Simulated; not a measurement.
## λ, α²F and ρ(T) of NbCr2 in the C11b ordering

How good a conductor is NbCr2 in the C11b ordering when only phonons scatter, and how much computing does the answer need?

Method: DFT PBEsol, scalar-relativistic, plane waves, PAW.

Report form: the programs' logs are mostly left out.

The structure was built from a prototype and need not be the compound's stable phase.

### Step 1. Starting point

Symmetry: I4/mmm, No. 139, tetragonal system. Conventional cell: a = 3.033 Å, b = 3.033 Å, c = 9.099 Å, α = 90.00°, β = 90.00°, γ = 90.00°. Nearest to Nb lie 8 Cr at 2.63 Å. Cr has 4 Nb at 2.63 Å and 4 Cr at 2.63 Å nearest. Farther neighbours are not listed.

Coordinates:

```cif
data_structure
_symmetry_space_group_name_H-M 'P 1'
_symmetry_Int_Tables_number 1
_cell_length_a 3.0331
_cell_length_b 3.0331
_cell_length_c 5.0299
_cell_angle_alpha 72.452
_cell_angle_beta 72.452
_cell_angle_gamma 90.000
_cell_volume 41.86
loop_
_atom_site_label
_atom_site_type_symbol
_atom_site_fract_x
_atom_site_fract_y
_atom_site_fract_z
_atom_site_occupancy
Nb1 Nb 0.00000 0.00000 0.00000 1
Cr2 Cr 0.66667 0.66667 0.66667 1
Cr3 Cr 0.33333 0.33333 0.33333 1
```

### Step 2. Rough relaxation

The start is far from rest, so a relaxation with loose thresholds does the first part.

input.yaml

```yaml
crystal:
  lattice:
    - [3.03312, 0.0, 0.0]
    - [0.0, 3.03312, 0.0]
    - [1.51656, 1.51656, 4.54969]
  atoms:
    - { symbol: Nb, position: [0.0, 0.0, 0.0] }
    - { symbol: Cr, position: [0.66666667, 0.66666667, 0.66666667] }
    - { symbol: Cr, position: [0.33333333, 0.33333333, 0.33333333] }
kpoints:
  mp_grid: { grid: [8, 8, 8] }
hamiltonian:
  xc: pbesol
scf:
  occupations: { method: gaussian, width: 0.1 }
output:
  forces: true
  stress: true
  eigenvalues: true
relax:
  adjacent_minimum: "off"
  f_tol: 0.05
  max_steps: 80
  cell: { stress_tol: 0.5 }
```

The run is started by

```
dft run input.yaml --threads 4 --pin off --max-ram 8192MiB --backend cpu --events-out ev --progress --plain --runs-dir out
```

Elapsed: 4.5 s, on 4 threads of Intel Xeon Platinum 8375C at 2.90GHz (Ice Lake), shared host; peak memory 0.46 GiB.

Relaxation path:

```csv
step,energy less that of the first step (eV),largest force component (eV/Å),pressure (GPa),volume (Å³)
1,0.0000,1.3654,-9.06,41.86
2,-0.1443,0.1803,5.03,39.18
3,-0.1852,0.1920,1.07,39.77
4,-0.1873,0.0558,0.37,39.89
5,-0.1875,0.0008,0.01,39.95
6*,-0.1870,0.0008,0.00,39.95
```

Relaxation steps marked * repeat the geometry before them on a plane-wave basis chosen anew for their cell, so energy and pressure can jump there.

Forces are held to the 16 operations that the run works with; a distortion that breaks them can't arise in this run.

```csv
"conventional cell, symmetrised",before,after,change
a (Å),3.033,2.968,-2.1 %
b (Å),3.033,2.968,-2.1 %
c (Å),9.099,9.070,-0.3 %
volume (Å³/atom),13.95,13.32,-4.6 %
```

The atoms that moved most (Å, as changes of fractional coordinates times the final cell):

```csv
atom,dx,dy,dz,length
Cr2,0.000,0.000,-0.089,0.089
Cr3,0.000,0.000,0.089,0.089
```

Final coordinates:

```cif
data_structure
_symmetry_space_group_name_H-M 'P 1'
_symmetry_Int_Tables_number 1
_cell_length_a 2.9679
_cell_length_b 2.9679
_cell_length_c 4.9971
_cell_angle_alpha 72.725
_cell_angle_beta 72.725
_cell_angle_gamma 90.000
_cell_volume 39.95
loop_
_atom_site_label
_atom_site_type_symbol
_atom_site_fract_x
_atom_site_fract_y
_atom_site_fract_z
_atom_site_occupancy
Nb1 Nb 0.00000 0.00000 0.00000 1
Cr2 Cr 0.67644 0.67644 0.64712 1
Cr3 Cr 0.32356 0.32356 0.35288 1
```

This step gave:

```
pressure          : 0.002724 GPa
volume per atom   : 13.32 Å³
metallic on mesh  : yes
gap on the k-mesh : 0 eV
```

The largest force is now 8.4e-4 eV/Å and the largest stress component 0.0071 GPa.

### Step 3. Relaxation

Lattice constant and positions set the bands and the force constants, so the cell is relaxed first.

input.yaml

```yaml
crystal:
  lattice:
    - [2.967920883, 0.0, 0.0]
    - [0.0, 2.967920883, 0.0]
    - [1.4839604415, 1.4839604415, 4.5350192437]
  atoms:
    - { symbol: Nb, position: [0.0, 0.0, 0.0] }
    - { symbol: Cr, position: [0.6764418807, 0.6764418807, 0.6471162386] }
    - { symbol: Cr, position: [0.3235581193, 0.3235581193, 0.3528837614] }
kpoints:
  mp_grid: { grid: [10, 10, 10] }
hamiltonian:
  xc: pbesol
scf:
  occupations: { method: gaussian, width: 0.1 }
output:
  forces: true
  stress: true
  eigenvalues: true
  write_density: true
  write_potential: true
  elf: true
  volumetric_format: npy
relax:
  adjacent_minimum: "off"
  f_tol: 0.005
  max_steps: 80
  cell: { stress_tol: 0.05 }
```

The job ended after 6 s (4 threads; peak memory 0.5 GiB; 22 s of CPU time).

Step by step:

```csv
step,energy less that of the first step (eV),largest force component (eV/Å),pressure (GPa),volume (Å³)
1,0.0000,0.0367,0.21,39.95
2,-0.0001,0.0336,0.01,39.98
3,-0.0002,0.0065,-0.03,39.99
4,-0.0002,0.0006,-0.01,39.98
5,-0.0002,0.0006,-0.01,39.98
```

The log counts 1 steps on a newly chosen plane-wave basis, not all of them marked here; energy and pressure can jump at such steps.

```csv
"conventional cell, symmetrised",before,after,change
a (Å),2.968,2.971,+0.1 %
b (Å),2.968,2.971,+0.1 %
c (Å),9.070,9.057,-0.1 %
volume (Å³/atom),13.32,13.33,+0.1 %
```

The relaxed structure:

```xyz
3
Lattice="2.9714 0.0000 0.0000 0.0000 2.9714 0.0000 1.4857 1.4857 4.5284" Properties=species:S:1:pos:R:3 pbc="T T T"
Nb    0.0000    0.0000    0.0000
Cr    2.9714    2.9714    2.9329
Cr    1.4857    1.4857    1.5954
```

Numbers from this step:

```
pressure        : -0.009314 GPa
volume per atom : 13.33 Å³
```

ELF in the ac plane of the conventional cell at fractional y = 0.000, with atoms of Nb and Cr within 0.2 Å of it. It is the smooth field of the valence electrons, not physical close to the nuclei.

Ten even steps from '0' (0.14) to '9' (0.93), each cell a mean:
```
46762111113675
66531133211356
11112344432111
11233433343321
01233333333211
11101233321011
87520123200257
99730023100489
87520134210367
21111344321112
00123333333210
44443211123444
22333222223332
00012333332100
54311234320134
98730023200479
99730023100479
54310133210135
00012333332100
12234433344322
01123344433211
33211234321123
67642122112577
14663001014763
```
Columns run along a (3.0 Å), rows up along c (9.1 Å), edges of the conventional cell, whose origin can differ from the input's. Atoms in or near the plane, at fractional coordinates: Nb at (0.00, 0.00), Cr at (0.00, 0.32), Cr at (0.00, 0.68).

Valence density in the ac plane of the conventional cell at fractional y = 0.000, with atoms of Nb and Cr within 0.2 Å of it. It is the smooth field of the valence electrons, not physical close to the nuclei.

Ten steps, logarithmic in the rise over the least value, from '0' (0 e/Å³) to '9' (21 e/Å³), each cell a mean:
```
66653100013566
55431000002345
22100000000112
00000000000000
00000000000000
43210000000134
87641000002468
99752000003689
88641000002578
44310000001234
00000000000000
00000000000000
00000000000000
21100000000111
66531000001356
99752000002579
99752000002579
66531000001356
21100000000112
00000000000000
00000000000000
33210000001233
66542100012456
66653100014566
```
Columns run along a (3.0 Å), rows up along c (9.1 Å), edges of the conventional cell, whose origin can differ from the input's. Atoms in or near the plane, at fractional coordinates: Nb at (0.00, 0.00), Cr at (0.00, 0.32), Cr at (0.00, 0.68).

Electrostatic potential energy in the ac plane of the conventional cell at fractional y = 0.000, with atoms of Nb and Cr within 0.2 Å of it. With pseudopotentials it is smooth inside the atoms' cores, unlike the true potential.

Ten even steps from '_' (-47 eV) to '@' (21 eV), each cell a mean:
```
______--**%%@@@@@@%%**::____
::--==**%%@@@@@@@@@@%%**==::
####%%@@@@@@@@@@@@@@@@%%%%##
@@@@@@@@@@@@@@@@@@@@@@@@@@@@
@@@@@@@@@@@@@@@@@@@@@@@@@@@@
****##%%@@@@@@@@@@@@@@%%##**
----==**%%@@@@@@@@@@##++==--
------==##@@@@@@@@%%**==----
----==++%%@@@@@@@@@@##++==--
++**##%%@@@@@@@@@@@@@@%%****
@@@@@@@@@@@@@@@@@@@@@@@@@@@@
@@@@@@@@@@@@@@@@@@@@@@@@@@@@
@@@@@@@@@@@@@@@@@@@@@@@@@@@@
##%%%%@@@@@@@@@@@@@@@@@@%%%%
====++##%%@@@@@@@@@@%%**++==
------++##@@@@@@@@@@**==----
------++##@@@@@@@@@@**==----
====++##%%@@@@@@@@@@%%**++==
##%%%%@@@@@@@@@@@@@@@@@@%%%%
@@@@@@@@@@@@@@@@@@@@@@@@@@@@
@@@@@@@@@@@@@@@@@@@@@@@@@@@@
++**##%%@@@@@@@@@@@@%%%%**++
__..::++##%%@@@@@@%%##==::__
______::**%%@@@@@@%%++..____
```
Columns run along a (3.0 Å; values clipped at the 3rd and 97th percentile), rows up along c (9.1 Å), edges of the conventional cell, whose origin can differ from the input's. Atoms in or near the plane, at fractional coordinates: Nb at (0.00, 0.00), Cr at (0.00, 0.32), Cr at (0.00, 0.68).

The largest force is now 6.4e-4 eV/Å and the largest stress component 0.013 GPa.

### Step 4. Tight relaxation

Residual forces and stress shift phonon frequencies, so the cell is relaxed again, with tight thresholds and the mesh and smearing of this input.

input.yaml

```yaml
crystal:
  lattice:
    - [2.9714356714, 0.0, 0.0]
    - [0.0, 2.9714356714, 0.0]
    - [1.4857178357, 1.4857178357, 4.5283515779]
  atoms:
    - { symbol: Nb, position: [0.0, 0.0, 0.0] }
    - { symbol: Cr, position: [0.6761592996, 0.6761592996, 0.6476814007] }
    - { symbol: Cr, position: [0.3238407004, 0.3238407004, 0.3523185993] }
kpoints:
  mp_grid: { grid: [10, 10, 10] }
hamiltonian:
  xc: pbesol
scf:
  occupations: { method: methfessel_paxton, width: 0.2 }
output:
  forces: true
  stress: true
  eigenvalues: true
relax:
  adjacent_minimum: "off"
  f_tol: 0.001
  max_steps: 60
  cell: { stress_tol: 0.01 }
```

It took 5.4 s on 4 threads; peak memory 0.48 GiB; 19 s of CPU time.

Little changed from the start: no atom moved by 0.005 Å and no cell edge by 0.1 %.

Numbers from this step:

```yaml
pressure: -3.31e-4 GPa
```

The largest force is now 2.5e-5 eV/Å and the largest stress component 0.0013 GPa, small enough for phonons.

### Step 5. Phonons by linear response: q 2×2×2, k 6×6×6

Before any scattering is computed, the phonons show whether the structure is a minimum.

input.yaml

```yaml
crystal:
  lattice:
    - [2.9715233265, 0.0, 0.0]
    - [0.0, 2.9715233265, 0.0]
    - [1.4857616632, 1.4857616632, 4.5279450903]
  atoms:
    - { symbol: Nb, position: [0.0, 0.0, 0.0] }
    - { symbol: Cr, position: [0.6761239291, 0.6761239291, 0.6477521418] }
    - { symbol: Cr, position: [0.3238760709, 0.3238760709, 0.3522478582] }
kpoints:
  mp_grid: { grid: [6, 6, 6] }
hamiltonian:
  xc: pbesol
scf:
  occupations: { method: methfessel_paxton, width: 0.2 }
output:
  eigenvalues: true
phonons:
  method: dfpt
  qmesh: [2, 2, 2]
  temperatures: { t_max: 1000, t_step: 50 }
  qpath:
    path:
      - [[0.0, 0.0, 0.0], [0.5, 0.5, 0.5], [0.5, 0.5, 0.75], [0.5, 0.0, 0.5], [0.0, 0.0, 0.0], [0.0, 0.0, 0.5], [0.44616484, 0.0, 0.72308242]]
      - [[0.55383516, 0.0, 0.27691758], [0.0, 0.0, 0.0]]
      - [[0.5, 0.5, 0.5], [0.55383516, 0.44616484, 0.5]]
      - [[0.44616484, 0.44616484, 0.94616484], [0.0, 0.0, 0.5]]
    npoints: 10
```

It took 21 s on 4 threads; peak memory 0.7 GiB; 78 s of CPU time.

This step gave:

| Quantity | Value |
| --- | --- |
| zero point energy | 0.1245 eV/cell |
| share of imaginary modes in the plain interpolation between solved wavevectors | 0 |
| highest frequency, solved or plainly interpolated | 331.6 cm⁻¹ |
| Debye temperature (second moment) | 428 K |

Solved on the 2×2×2 mesh alone; all other wavevectors are interpolated. The phonon branches at the labelled points (cm⁻¹):

```csv
point,branch 1,branch 2,branch 3,branch 4,branch 5,branch 6,branch 7,branch 8,branch 9
Γ,0,0,0,217,217,229,229,291,316
halfway,111,168,196,218,246,250,257,278,280
X,176,223,235,251,252,262,266,279,287
halfway,176,224,233,252,254,262,264,281,286
P,176,228,228,251,259,259,262,284,284
halfway,162,199,207,232,246,246,279,280,283
N,133,149,166,208,233,241,287,287,300
halfway,49,91,190,200,228,232,262,284,297
Γ,0,0,0,217,217,229,229,291,316
halfway,53,53,129,171,171,261,261,276,324
M,98,98,124,124,223,227,274,274,332
halfway,118,151,169,175,228,229,242,295,308
S,140,164,178,194,214,256,271,288,306
jump to S0,140,164,178,194,214,256,271,288,306
halfway,42,83,204,205,224,247,253,288,292
Γ,0,0,0,217,217,229,229,291,316
jump to X,176,223,235,251,252,262,266,279,287
halfway,176,222,235,251,251,262,265,279,287
R,177,221,235,249,250,263,264,279,285
jump to G,177,221,235,249,250,263,264,279,285
halfway,169,171,184,208,226,236,264,275,293
M,98,98,124,124,223,227,274,274,332
```

Lowest modes at the softest wavevector of the mesh. The modes at q = (0.000, 0.000, 0.500) (shares of kinetic energy by element, %):

```csv
mode,frequency (cm⁻¹),Nb %,Cr %
1,97.8,77,23
2,97.8,77,23
3,124.5,0,100
4,124.5,0,100
5,222.8,99,1
6,226.8,0,100
```

Displacements in mode 1 (97.8 cm⁻¹), the largest set to 1, in the home cell (x, y, z of the real part, then of the imaginary part):
```
Nb1  1.00  0.14  0.00  0.01 -0.08  0.00
Cr2 -0.52 -0.07  0.00 -0.01  0.04  0.00
Cr3  0.52  0.07  0.00  0.01 -0.04  0.00
```

Displacements in mode 6 (226.8 cm⁻¹), the largest set to 1, in the home cell:
```
Nb1 0.00 0.00 0.00
Cr2 0.00 0.00 1.00
Cr3 0.00 0.00 1.00
```

Among the solved wavevectors the lowest mode, translations apart, is 97.8 cm⁻¹, so these are real on this k mesh.

### Step 6. Coupling and resistivity: q 2×2×2, k 6×6×6, scattering 8×8×8

A first run on coarse meshes.

input.yaml: that of step 5 with these lines changed.

```diff
@@ -28 +28,5 @@
     npoints: 10
+  electrical_resistivity:
+    mesh: [8, 8, 8]
+    temperatures: [20.0, 50.0, 77.0, 100.0, 150.0, 200.0, 300.0, 400.0, 600.0, 800.0]
+  electron_occupations: "off"
```

The job ended after 64 s (4 threads; peak memory 0.81 GiB; 3.9 min of CPU time).

This step gave:

```
resistivity at 300 K                 : 8.304 μΩ cm, mean of the axes
coupling constant λ                  : 0.2955
density of states at the Fermi level : 0.8425 states/eV a spin and cell
log mean phonon energy ħω_log        : 20.56 meV
transport coupling constant λ_tr     : 0.2938, 0.2938, 0.2722 (xx, yy, zz)
Drude plasma energy                  : 6.244, 6.244, 5.863 eV (xx, yy, zz)
resistivity times mean free path     : 7.818, 7.818, 8.466 × 10⁻¹⁶ Ω m² (xx, yy, zz)
second-moment phonon energy ħω₂      : 26.22 meV, from the broadened α²F curve
```

The Eliashberg function α²F has structure finer than the step of the table below, so its rows give means over 2 meV, whole bins alone (the curve runs from 0.161 to 41.0 meV). Peaks (meV: height): α²F 31.0: 0.459, 35.2: 0.378; α²F tr 31.0: 0.446, 35.2: 0.382.

Table of Eliashberg function α²F by phonon energy; means over each step:

```csv
phonon energy (meV),α²F,α²F tr
2,0.00265,0.00175
4,0.00752,0.00570
6,0.0107,0.00991
8,0.0128,0.0136
10,0.0169,0.0184
12,0.0269,0.0289
14,0.0366,0.0388
16,0.0514,0.0514
18,0.0678,0.0657
20,0.0720,0.0710
22,0.0765,0.0701
24,0.119,0.110
26,0.164,0.152
28,0.163,0.152
30,0.242,0.247
32,0.253,0.246
34,0.199,0.207
36,0.195,0.197
38,0.0773,0.0680
```

By its own test the run is not converged in the mesh. λ = 0.295 and 8.30 μΩ cm at 300 K. The run's own test puts 120 % between its two finest meshes on the component of the resistivity at 300 K that moves most, so it is not converged.

### Step 7. Coupling and resistivity: q 2×2×2, k 8×8×8, scattering 12×12×12

The next rung changes the k mesh of the density and its response; the scattering mesh, which samples the Fermi surface.

input.yaml: that of step 6 with these lines changed.

```diff
@@ -10,3 +10,3 @@
 kpoints:
-  mp_grid: { grid: [6, 6, 6] }
+  mp_grid: { grid: [8, 8, 8] }
 hamiltonian:
@@ -29,4 +29,3 @@
   electrical_resistivity:
-    mesh: [8, 8, 8]
+    mesh: [12, 12, 12]
     temperatures: [20.0, 50.0, 77.0, 100.0, 150.0, 200.0, 300.0, 400.0, 600.0, 800.0]
-  electron_occupations: "off"
```

It took 2.1 min on 4 threads; peak memory 1.5 GiB.

Numbers from this step:

```
zero point energy                                 : 0.1255 eV/cell
highest frequency, solved or plainly interpolated : 334.6 cm⁻¹
Debye temperature (second moment)                 : 432 K
resistivity at 300 K                              : 7.669 μΩ cm, mean of the axes
coupling constant λ                               : 0.2624
density of states at the Fermi level              : 0.795 states/eV a spin and cell
log mean phonon energy ħω_log                     : 23.89 meV
transport coupling constant λ_tr                  : 0.2611, 0.2611, 0.2463 (xx, yy, zz)
Drude plasma energy                               : 6.277, 6.277, 5.489 eV (xx, yy, zz)
resistivity times mean free path                  : 7.691, 7.691, 9.901 × 10⁻¹⁶ Ω m² (xx, yy, zz)
second-moment phonon energy ħω₂                   : 27.24 meV, from the broadened α²F curve
```

Phonon-limited, linearised Boltzmann equation on a 12x12x12 mesh. Table of resistivity by temperature; values in μΩ cm:

```csv
temperature (K),along x,along z
20,0.00349,0.00471
50,0.132,0.164
77,0.556,0.678
100,1.13,1.37
150,2.64,3.21
200,4.19,5.09
300,7.16,8.70
400,10.0,12.2
600,15.8,19.3
800,21.8,26.7
```

By its own test the run is not converged in the mesh. λ = 0.262 and 7.67 μΩ cm at 300 K, against 0.295 and 8.30 in the run with q 2×2×2, k 6×6×6, scattering 8×8×8 (-11.2 % and -7.6 %). N(E_F) moves by -5.6 % and the coupling-weighted phonon energy by +3.9 %; λ goes as N/ω², which would give -12.6 % if the matrix elements stayed. The run's own test puts 52 % between its two finest meshes on the component of the resistivity at 300 K that moves most, more than that change. By the run's own test λ moves by 11 % between its two finest scattering meshes.

### Step 8. Resistivity, another input

A variant of the input.

input.yaml: that of step 7 with these lines changed.

```diff
@@ -10,3 +10,3 @@
 kpoints:
-  mp_grid: { grid: [8, 8, 8] }
+  mp_grid: { grid: [6, 6, 6] }
 hamiltonian:
@@ -15,2 +15,3 @@
   occupations: { method: methfessel_paxton, width: 0.2 }
+  max_iter: 50
 output:
@@ -29,3 +30,4 @@
   electrical_resistivity:
-    mesh: [12, 12, 12]
+    mesh: [8, 8, 8]
     temperatures: [20.0, 50.0, 77.0, 100.0, 150.0, 200.0, 300.0, 400.0, 600.0, 800.0]
+  electron_occupations: "off"
```

The job ended after 65 s (4 threads; peak memory 0.81 GiB).

The run finished. A setting was moved off its sound value on purpose, so it serves as a test and not as the result.

The fault put into the input: superconductivity asked of a magnet.

The input has superconductivity asked of a magnet; the first mend is to drop that block for a magnet.

### Step 9. Coupling and resistivity: mass of Nb set to 102.197 u

In the harmonic theory a mass change moves the frequencies and leaves λ of an element unchanged.

input.yaml: that of step 8 with these lines changed.

```diff
@@ -15,3 +15,2 @@
   occupations: { method: methfessel_paxton, width: 0.2 }
-  max_iter: 50
 output:
@@ -33 +32,2 @@
   electron_occupations: "off"
+  masses: [{ species: Nb, mass: 102.197 }]
```

Elapsed: 66 s, on 4 threads; peak memory 0.81 GiB.

This step gave:

| Property | Result |
| --- | --- |
| zero point energy | 0.1228 eV/cell |
| highest frequency, solved or plainly interpolated | 331.5 cm⁻¹ |
| Debye temperature (second moment) | 423 K |
| resistivity at 300 K | 8.322 μΩ cm, mean of the axes |
| coupling constant λ | 0.2955 |
| density of states at the Fermi level | 0.8425 states/eV a spin and cell |
| log mean phonon energy ħω_log | 20.24 meV |
| transport coupling constant λ_tr | 0.2938, 0.2938, 0.2722 (xx, yy, zz) |
| Drude plasma energy | 6.244, 6.244, 5.863 eV (xx, yy, zz) |
| resistivity times mean free path | 7.818, 7.818, 8.466 × 10⁻¹⁶ Ω m² (xx, yy, zz) |
| second-moment phonon energy ħω₂ | 25.92 meV, from the broadened α²F curve |

Phonon-limited, linearised Boltzmann equation on a 8x8x8 mesh. Table of resistivity by temperature; values in μΩ cm:

```csv
temperature (K),along x,along z
20,0.00894,0.0117
50,0.196,0.216
77,0.721,0.764
100,1.39,1.46
150,3.10,3.26
200,4.83,5.11
300,8.16,8.65
400,11.4,12.1
600,17.9,19.1
800,24.6,26.3
```

By its own test the run is not converged in the mesh. λ = 0.295 and 8.32 μΩ cm at 300 K, against 0.295 and 8.30 in the run with q 2×2×2, k 6×6×6, scattering 8×8×8 (+0.0 % and +0.2 %).

(Part 1 of 2 ends here.)

[Logs are printed without paths, hosts, clocks, repeated set-up lines and the standing remarks that a program may print on its own settings, such as how far it seeks lower states.]

[Hosts, paths, dates, database ids (printed as entryN), source tags and the programs' standing remarks are cut or masked in the printed files.]
